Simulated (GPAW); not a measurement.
# 1 ML Cr on Ta(110), 3 substrate layers: which magnetic order is lowest, part 2 of 2

Wanted: the moments of 1 ML Cr on Ta(110), 3 substrate layers and the energy of each order that was tried.

GPAW 26.7.0; PBE; plane waves with GPAW's PAW setups, scalar-relativistic.

So far, largest spin moment in the augmentation sphere (μB): step 2 (run 1 (ferro +)) 2.93; step 3 (run 2 (antiferro q=(0,1/2,0) +-)) 2.95.

### Step 4. Run 3 (antiferro q=(1/2,1/2,0) +-)

Reversing part of the moments tests the sign of the couplings between them.

This order needs a doubled cell of 8 atoms. Its mesh is chosen so that both cells sample the same points.

The input, order3.py:

```python
import json
import numpy as np
from ase import Atoms
from ase.parallel import paropen, parprint
from gpaw import GPAW

atoms = Atoms(['Ta', 'Ta', 'Ta', 'Ta', 'Ta', 'Ta', 'Cr', 'Cr'],
    cell=[[3.30256, -4.670526, 0.0],
         [3.30256, 0.0, 0.0],
         [0.0, 0.0, 20.819396]],
    scaled_positions=[[0.0, 0.0, 0.336225],
         [0.5, 0.0, 0.336225],
         [0.0, 0.5, 0.448393],
         [0.5, 0.5, 0.448393],
         [0.0, 0.0, 0.56056],
         [0.5, 0.0, 0.56056],
         [0.0, 0.5, 0.663775],
         [0.5, 0.5, 0.663775]],
    pbc=True,
    magmoms=[0.0, 0.0, 0.0, 0.0, 0.0, 0.0, 2.5, -2.5])
atoms.calc = GPAW(mode={'name': 'pw', 'ecut': 500},
    xc='PBE',
    kpts={'size': (6, 12, 1), 'gamma': True},
    occupations={'name': 'fermi-dirac', 'width': 0.05},
    convergence={'density': 1e-05, 'energy': 1e-05},
    maxiter=250,
    symmetry={'tolerance': 1e-4},
    txt='order3.txt')
e = atoms.get_potential_energy(force_consistent=True)
res = {'free_energy': e, 'energy_sigma0': atoms.get_potential_energy(), 'fermi_energy': atoms.calc.get_fermi_level()}
res['moments'] = atoms.get_magnetic_moments().tolist()
res['total'] = atoms.get_magnetic_moment()
parprint('site moments (muB):', np.round(res['moments'], 3))
parprint(f"total moment: {res['total']:.3f} muB")
parprint(f'free energy: {e:.6f} eV')
atoms.calc.write('order3.gpw')
with paropen('results.json', 'w') as f:
    json.dump(res, f)
```

Launch:

```
> OMP_NUM_THREADS=1 mpirun -n 4 gpaw python order3.py > order3.log
```

Numbers of over 12 decimals in the logs are rounded to 6 here.

The program printed:

```text
site moments (muB): [-0.011  0.011 -0.037  0.037 -0.15   0.15   2.856 -2.856]
total moment: 0.000 muB
free energy: -72.828634 eV

--- order3.txt ---
Input parameters:
  mode=PW(ecut=500),
  convergence={'density': 1e-05, 'energy': 1e-05},
  kpts=MonkhorstPack(size=(6, 12, 1), gamma=True),
  maxiter=250,
  occupations=Occupations(name='fermi-dirac', width=0.05),
  symmetry=Symmetry(tolerance=0.0001),
  xc=XC(name='PBE')
[...]
|         37 |         1.466 |     1.000 |         1.466 |     1.000 |
[...]
|         47 |         3.484 |     0.000 |         3.484 |     0.000 |
|         48 |         3.682 |     0.000 |         3.682 |     0.000 |
|         49 |         3.957 |     0.000 |         3.957 |     0.000 |
|        ... |               |           |               |           |
|         57 |         5.724 |     0.000 |         5.724 |     0.000 |

No gap
No difference between direct/indirect transitions

[key lines of the parts left out:]
Free energy:     -72.828634
Converged in 35 steps
dipole moment: (-91.039568, 61.626788, 0.160535)  # |e|*Ang
Fermi level: 2.453
```

Run time: 19 min. Hardware: 4 MPI ranks of Arm Neoverse N1, shared host; peak memory 2 GiB; 74 min of CPU time.

Spin moment in the augmentation sphere by atom:

```csv
atom,spin moment in the augmentation sphere (μB)
Ta1,-0.01
Ta2,0.01
Ta3,-0.04
Ta4,0.04
Ta5,-0.15
Ta6,0.15
Cr7,2.86
Cr8,-2.86
```

This step gave:

```yaml
magnetization: 0 μB
final_state: antiferromagnetic
```

It lies 249 meV a seeded atom under the first start, and its largest moment is 2.86 μB against 2.93 μB.

### Step 5. Start 4: no spin polarisation

This run holds no moments, which gives a state to set the others against.

The input, nospin.py:

```python
import json
import numpy as np
from ase import Atoms
from ase.parallel import paropen, parprint
from gpaw import GPAW

atoms = Atoms(['Ta', 'Ta', 'Ta', 'Cr'],
    cell=[[1.65128, -2.335263, 0.0],
         [1.65128, 2.335263, 0.0],
         [0.0, 0.0, 20.819396]],
    scaled_positions=[[0.0, 0.0, 0.336225],
         [0.5, 0.5, 0.448393],
         [0.0, 0.0, 0.56056],
         [0.5, 0.5, 0.663775]],
    pbc=True)
atoms.calc = GPAW(mode={'name': 'pw', 'ecut': 500},
    xc='PBE',
    kpts={'size': (12, 12, 1), 'gamma': True},
    occupations={'name': 'fermi-dirac', 'width': 0.05},
    convergence={'density': 1e-05, 'energy': 1e-05},
    maxiter=250,
    symmetry={'tolerance': 1e-4},
    txt='nospin.txt')
e = atoms.get_potential_energy(force_consistent=True)
res = {'free_energy': e, 'energy_sigma0': atoms.get_potential_energy(), 'fermi_energy': atoms.calc.get_fermi_level()}
parprint(f'free energy: {e:.6f} eV')
atoms.calc.write('nospin.gpw')
with paropen('results.json', 'w') as f:
    json.dump(res, f)
```

Launch:

```
> OMP_NUM_THREADS=1 mpirun -n 4 gpaw python nospin.py > nospin.log
```

The program printed:

```text
free energy: -35.928487 eV

--- nospin.txt ---
Input parameters:
  mode=PW(ecut=500),
  convergence={'density': 1e-05, 'energy': 1e-05},
  kpts=MonkhorstPack(size=(12, 12, 1), gamma=True),
  maxiter=250,
  occupations=Occupations(name='fermi-dirac', width=0.05),
  symmetry=Symmetry(tolerance=0.0001),
  xc=XC(name='PBE')

Diagonalizing LCAO Hamiltonian
Converting LCAO to pw mode

           Cr

       Ta

           Ta

[...]
|        ... |               |           |
|         13 |        -3.678 |     2.000 |
|         14 |        -2.357 |     2.000 |
|         15 |        -1.364 |     2.000 |
|         16 |         0.853 |     2.000 |
[...]
|         26 |         3.385 |     0.000 |
|         27 |         3.563 |     0.000 |
|         28 |         3.877 |     0.000 |
|        ... |               |           |
|         30 |         5.812 |     0.000 |

No gap
No difference between direct/indirect transitions

[key lines of the parts left out:]
Free energy:     -35.928487
Converged in 22 steps
dipole moment: (-23.736172, 0.000000, 0.045978)  # |e|*Ang
Fermi level: 2.289
```

The job ended after 79 s (4 MPI ranks; peak memory 0.9 GiB).

Read from the output:

| Property | Result |
| --- | --- |
| final state | non-magnetic (no spin polarisation) |

It lies 237 meV a seeded atom over the first start.

### Step 6. Ranking

These are free energies at a smearing of 0.05 eV, so its entropy term is in the differences. They are divided by the number of seeded atoms, so that cells of unlike size compare. Wavevectors q in the names are fractions of the reciprocal vectors of the first run's cell.

Orders:

```csv
start,final state,typed order kept,energy over the lowest (meV a seeded atom),largest site moment (μB),net moment (μB a primitive cell),mesh matched,CPU time (s)
ferro +,ferromagnetic,yes,248.8,2.927,3.121,yes,1158
"antiferro q=(0,1/2,0) +-",antiferromagnetic,yes,88.28,2.949,0,yes,3779
"antiferro q=(1/2,1/2,0) +-",antiferromagnetic,yes,0,2.856,0,yes,4464
no spin polarisation,non-magnetic,-,485.8,0,0,yes,316.6
```

### Step 7. Outcome

| Quantity | Value |
| --- | --- |
| lowest state found | antiferromagnetic (typed antiferro q=(1/2,1/2,0) +-) |
| largest site moment | 2.86 μB |
| next state | antiferromagnetic, 88.3 meV a seeded atom higher |
| energy gained by spin polarisation | 486 meV a seeded atom |

The lowest state found is antiferromagnetic, reached from the start antiferro q=(1/2,1/2,0) +-, with moments up to 2.86 μB. The next state costs 88 meV a seeded atom. This is the lowest of 4 finished starts, no proof of the ground state.

[Logs and program files are shortened in this print: banners, set-up blocks, solver, clock and traceback lines can be left out without a mark of their own.]

[Logs are printed without paths, hosts, clocks, repeated set-up lines and the standing remarks that a program may print on its own settings, such as how far it seeks lower states.]

[Hosts, paths, dates, database ids (printed as entryN), source tags and the programs' standing remarks are cut or masked in the printed files.]

[Where a cell is said to come from a database of computed structures, the database is the Materials Project.]
